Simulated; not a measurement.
## BaSr2P2: relaxing a made-up structure

It takes space group P-3m1 (No. 164, trigonal). The conventional cell has a = 5.003 Å, b = 5.003 Å, c = 7.940 Å, α = 90.00°, β = 90.00°, γ = 120.00°. Nearest to Ba lie 6 P at 3.48 Å. Nearest to Sr lie 4 P at 3.01 to 3.20 Å. P has 4 Sr at 3.01 to 3.20 Å and 3 Ba at 3.48 Å nearest. Farther neighbours are not listed.

```xyz
5
Lattice="5.0034 0.0000 0.0000 -2.5017 4.3331 0.0000 0.0000 0.0000 7.9397" Properties=species:S:1:pos:R:3 pbc="T T T"
Ba    0.0000    0.0000    0.0000
Sr    0.0000    2.8887    5.1468
Sr    2.5017    1.4444    2.7929
P     0.0000    2.8887    1.9423
P     2.5017    1.4444    5.9974
```

* method: DFT, PBE, plane-wave PAW, files of the set soft_1, scalar-relativistic, no spin, cell and ions relaxed at zero pressure; PAW set soft_1 (and 1 further level or step)
* program: unnamed code
* settings of one run: cutoff 420 eV, 6×6×3 k-mesh, Fermi-Dirac occupations, smearing width 0.05 eV, PAW set soft 1
* cost: 2 runs, 14 s in all on 4 threads of Arm Neoverse V2, shared host (the runs of this entry)
* notes: Spin-orbit coupling is left out, which can matter for elements this heavy.
* space group, relaxed: P-3m1
* conventional cell: a = 5.003, b = 5.003, c = 7.940 Å; α = 90.0°, β = 90.0°, γ = 120.0°
* volume per atom: 34.43 Å³ (guess 34.90)

BaSr2P2 relaxes to P-3m1 with a = 5.003, b = 5.003 and c = 7.940 Å. The guessed volume was near the relaxed one.

[Logs are printed without paths, hosts, clocks, repeated set-up lines and the standing remarks that a program may print on its own settings, such as how far it seeks lower states.]

[Hosts, paths, dates, database ids (printed as entryN), source tags and the programs' standing remarks are cut or masked in the printed files.]
